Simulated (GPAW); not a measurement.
# 1T-MnS2 monolayer in an electric field, part 2 of 3

Aim: the dipole that a field along the normal induces in 1T-MnS2 monolayer.

GPAW 26.7.0; GPAW, PAW setups; layer in a repeated cell with vacuum, relaxation of atoms and in-plane cell (the session's first sound run).

So far, upper work function (eV): step 3 (the slab's potential) 5.74.

## (5) Field on

Level of this step: GPAW, PAW setups; slab in vacuum (GPAW).

The input, run.py:

```python
import json
import numpy as np
from ase import Atoms
from gpaw import GPAW, PW
from gpaw.external import ConstantElectricField

slab = Atoms(
    ['S', 'Mn', 'S'],
    positions=[
        [1.67188, 0.96526, 9.00000],
        [-0.00000, 0.00000, 10.32404],
        [0.00000, 1.93052, 11.64808]],
    cell=[[3.34375, 0.0, 0.0], [-1.67188, 2.89577, 0.0], [0.0, 0.0, 20.6481]],
    pbc=[True, True, False],
    magmoms=[0.0, 4.0, 0.0])

slab.calc = GPAW(mode=PW(400), xc='PBE', kpts={'size': (12, 12, 1), 'gamma': True},
                 occupations={'name': 'fermi-dirac', 'width': 0.05}, nbands='160%',
                 convergence={'density': 1e-05}, maxiter=200,
                 poissonsolver={'dipolelayer': 'xy'},
                 external=ConstantElectricField(-0.1, [0, 0, 1]),
                 symmetry={'tolerance': 1e-3}, txt='slab.txt')
result = {}
energy = slab.get_potential_energy()
fermi = slab.calc.get_fermi_level()
v = slab.calc.get_electrostatic_potential().mean((0, 1)) - fermi
n = slab.calc.get_pseudo_density().mean((0, 1))
L = slab.cell[2, 2]
z = np.arange(len(v)) * L / len(v)
low, high = slab.positions[:, 2].min(), slab.positions[:, 2].max()
below, above = np.interp([low - 6.8, high + 6.8], z, v)
slopes = [np.interp(x, z, np.gradient(v, z)) for x in (low - 6.8, high + 6.8)]
eps = np.array([[slab.calc.get_eigenvalues(k, s) for k in range(len(slab.calc.get_ibz_k_points()))]
                for s in range(slab.calc.get_number_of_spins())]) - fermi
top, bottom = eps[eps < 0].max(), eps[eps > 0].min()
dipole = slab.get_dipole_moment()[2]
print(f'energy {energy:.4f} eV, Fermi level {fermi:.4f} eV, dipole {dipole:.5f} e A')
print(f'potential 6.8 A off the faces, from the Fermi level: lower {below:.4f} eV, upper {above:.4f} eV')
print(f'slope of the potential there: lower {slopes[0]:.5f}, upper {slopes[1]:.5f} eV/A')
print(f'nearest levels on the mesh: {top:.4f} and {bottom:.4f} eV')
print('magnetic moment', round(slab.get_magnetic_moment(), 3))
result.update(energy=energy, fermi=fermi, dipole=dipole, below=below, above=above, slopes=slopes, edges=[top, bottom],
              z=z.tolist(), v=v.tolist(), n=n.tolist(), positions=slab.positions.tolist(),
              forces=slab.get_forces(apply_constraint=False).tolist(), moments=slab.get_magnetic_moments().tolist())
json.dump(result, open('result.json', 'w'))
```

On the command line:

```console
> OMP_NUM_THREADS=1 OPENBLAS_NUM_THREADS=1 python run.py
```

The program printed:

```text
energy -19.5426 eV, Fermi level -2.6350 eV, dipole -0.02514 e A
potential 6.8 A off the faces, from the Fermi level: lower 5.5001 eV, upper 5.9699 eV
slope of the potential there: lower 0.00001, upper -0.00001 eV/A
nearest levels on the mesh: -0.0014 and 0.0022 eV
magnetic moment 2.957
```

It took 2.7 min on 1 thread of Intel Xeon Platinum 8488C (Sapphire Rapids), shared host; peak memory 0.47 GiB.

Numbers from this step:

- dipole along the normal: -0.02514 e·Å
- levels nearest the Fermi level on the mesh: -0.001408, 0.002190 eV from the Fermi level
- site moments: -0.02099, 2.851, -0.01990 μB
- potential below the slab, the applied field's own ramp left out: 5.500 eV from the Fermi level
- potential above the slab, the applied field's own ramp left out: 5.970 eV from the Fermi level

Electrostatic potential energy of an electron (without an applied field's), less the Fermi level, planar mean against z:

```
z (Å)  electrostatic potential energy of an electron (without an applied field's), less the Fermi level, planar mean (eV)
  0.0                                                                                                                5.73
  0.5                                                                                                                5.50
  1.0                                                                                                                5.50
  1.5                                                                                                                5.50
  2.0                                                                                                                5.50
  2.5                                                                                                                5.50
  3.0                                                                                                                5.50
  3.5                                                                                                                5.50
  4.0                                                                                                                5.50
  4.5                                                                                                                5.50
  5.0                                                                                                                5.50
  5.5                                                                                                                5.50
  6.0                                                                                                                5.50
  6.5                                                                                                                5.48
  7.0                                                                                                                5.41
  7.5                                                                                                                5.08
  8.0                                                                                                                3.48
  8.5                                                                                                               -3.55
  9.0                                                                                                               -16.7
  9.5                                                                                                               -7.34
 10.0                                                                                                               -8.82
 10.5                                                                                                               -10.6
 11.0                                                                                                               -6.02
 11.5                                                                                                               -15.1
 12.0                                                                                                               -7.59
 12.5                                                                                                                2.70
 13.0                                                                                                                5.28
 13.5                                                                                                                5.82
 14.0                                                                                                                5.94
 14.5                                                                                                                5.96
 15.0                                                                                                                5.97
 15.5                                                                                                                5.97
 16.0                                                                                                                5.97
 16.5                                                                                                                5.97
 17.0                                                                                                                5.97
 17.5                                                                                                                5.97
 18.0                                                                                                                5.97
 18.5                                                                                                                5.97
 19.0                                                                                                                5.97
 19.5                                                                                                                5.97
 20.0                                                                                                                5.97
 20.5                                                                                                                5.84
```

The dipole is now -0.0251 e Å, against -1.8e-4 in the run without a field.

## (6) Field on

run.py, as its differences from that of step 5:

```diff
@@ -20,3 +20,3 @@
                  poissonsolver={'dipolelayer': 'xy'},
-                 external=ConstantElectricField(-0.1, [0, 0, 1]),
+                 external=ConstantElectricField(-0.05, [0, 0, 1]),
                  symmetry={'tolerance': 1e-3}, txt='slab.txt')
```

The program printed:

```text
energy -19.5417 eV, Fermi level -2.6347 eV, dipole -0.01257 e A
potential 6.8 A off the faces, from the Fermi level: lower 5.6171 eV, upper 5.8520 eV
slope of the potential there: lower 0.00001, upper -0.00001 eV/A
nearest levels on the mesh: -0.0014 and 0.0022 eV
magnetic moment 2.957
```

It took 2.7 min on 1 thread; peak memory 0.47 GiB.

Table of electrostatic potential energy of an electron (without an applied field's), less the Fermi level, planar mean by z:

```
z (Å)  electrostatic potential energy of an electron (without an applied field's), less the Fermi level, planar mean (eV)
  0.0                                                                                                                5.73
  0.5                                                                                                                5.62
  1.0                                                                                                                5.62
  1.5                                                                                                                5.62
  2.0                                                                                                                5.62
  2.5                                                                                                                5.62
  3.0                                                                                                                5.62
  3.5                                                                                                                5.62
  4.0                                                                                                                5.62
  4.5                                                                                                                5.62
  5.0                                                                                                                5.62
  5.5                                                                                                                5.62
  6.0                                                                                                                5.61
  6.5                                                                                                                5.60
  7.0                                                                                                                5.53
  7.5                                                                                                                5.20
  8.0                                                                                                                3.58
  8.5                                                                                                               -3.47
  9.0                                                                                                               -16.6
  9.5                                                                                                               -7.30
 10.0                                                                                                               -8.80
 10.5                                                                                                               -10.6
 11.0                                                                                                               -6.06
 11.5                                                                                                               -15.2
 12.0                                                                                                               -7.67
 12.5                                                                                                                2.60
 13.0                                                                                                                5.17
 13.5                                                                                                                5.71
 14.0                                                                                                                5.82
 14.5                                                                                                                5.84
 15.0                                                                                                                5.85
 15.5                                                                                                                5.85
 16.0                                                                                                                5.85
 16.5                                                                                                                5.85
 17.0                                                                                                                5.85
 17.5                                                                                                                5.85
 18.0                                                                                                                5.85
 18.5                                                                                                                5.85
 19.0                                                                                                                5.85
 19.5                                                                                                                5.85
 20.0                                                                                                                5.85
 20.5                                                                                                                5.78
```

## (7) In a field

run.py, as its differences from that of step 6:

```diff
@@ -20,3 +20,3 @@
                  poissonsolver={'dipolelayer': 'xy'},
-                 external=ConstantElectricField(-0.05, [0, 0, 1]),
+                 external=ConstantElectricField(0.05, [0, 0, 1]),
                  symmetry={'tolerance': 1e-3}, txt='slab.txt')
```

The program printed:

```text
energy -19.5417 eV, Fermi level -2.6347 eV, dipole 0.01257 e A
potential 6.8 A off the faces, from the Fermi level: lower 5.8520 eV, upper 5.6171 eV
slope of the potential there: lower 0.00001, upper -0.00001 eV/A
nearest levels on the mesh: -0.0014 and 0.0022 eV
magnetic moment 2.957
```

Run time: 2.9 min. Hardware: 1 thread; peak memory 0.47 GiB.

Electrostatic potential energy of an electron (without an applied field's), less the Fermi level, planar mean against z:

z (Å), electrostatic potential energy of an electron (without an applied field's), less the Fermi level, planar mean (eV) and a bar from the least value:
```
      0.0        5.7 ##############################
      0.5        5.9 ##############################
      1.0        5.9 ##############################
      1.5        5.9 ##############################
      2.0        5.9 ##############################
      2.5        5.9 ##############################
      3.0        5.9 ##############################
      3.5        5.9 ##############################
      4.0        5.9 ##############################
      4.5        5.9 ##############################
      5.0        5.9 ##############################
      5.5        5.9 ##############################
      6.0        5.8 ##############################
      6.5        5.8 ##############################
      7.0        5.8 ##############################
      7.5        5.4 #############################
      8.0        3.8 ###########################
      8.5       -3.3 ##################
      9.0      -16.5 
      9.5       -7.2 ############
     10.0       -8.8 ##########
     10.5      -10.6 ########
     11.0       -6.1 ##############
     11.5      -15.3 ##
     12.0       -7.8 ############
     12.5        2.4 #########################
     13.0        4.9 #############################
     13.5        5.5 #############################
     14.0        5.6 ##############################
     14.5        5.6 ##############################
     15.0        5.6 ##############################
     15.5        5.6 ##############################
     16.0        5.6 ##############################
     16.5        5.6 ##############################
     17.0        5.6 ##############################
     17.5        5.6 ##############################
     18.0        5.6 ##############################
     18.5        5.6 ##############################
     19.0        5.6 ##############################
     19.5        5.6 ##############################
     20.0        5.6 ##############################
     20.5        5.7 ##############################
```

## (8) Field on

run.py, as its differences from that of step 7:

```diff
@@ -20,3 +20,3 @@
                  poissonsolver={'dipolelayer': 'xy'},
-                 external=ConstantElectricField(0.05, [0, 0, 1]),
+                 external=ConstantElectricField(0.1, [0, 0, 1]),
                  symmetry={'tolerance': 1e-3}, txt='slab.txt')
```

The program printed:

```text
energy -19.5426 eV, Fermi level -2.6350 eV, dipole 0.02514 e A
potential 6.8 A off the faces, from the Fermi level: lower 5.9699 eV, upper 5.5001 eV
slope of the potential there: lower 0.00001, upper -0.00001 eV/A
nearest levels on the mesh: -0.0014 and 0.0022 eV
magnetic moment 2.957
```

Run time: 3 min. Hardware: 1 thread; peak memory 0.47 GiB.

The dipole is now 0.0251 e Å, against -1.8e-4 in the run without a field.

[end of part 2 of 3]

[Logs are printed without paths, hosts, clocks, repeated set-up lines and the standing remarks that a program may print on its own settings, such as how far it seeks lower states.]

[Hosts, paths, dates, database ids (printed as entryN), source tags and the programs' standing remarks are cut or masked in the printed files.]
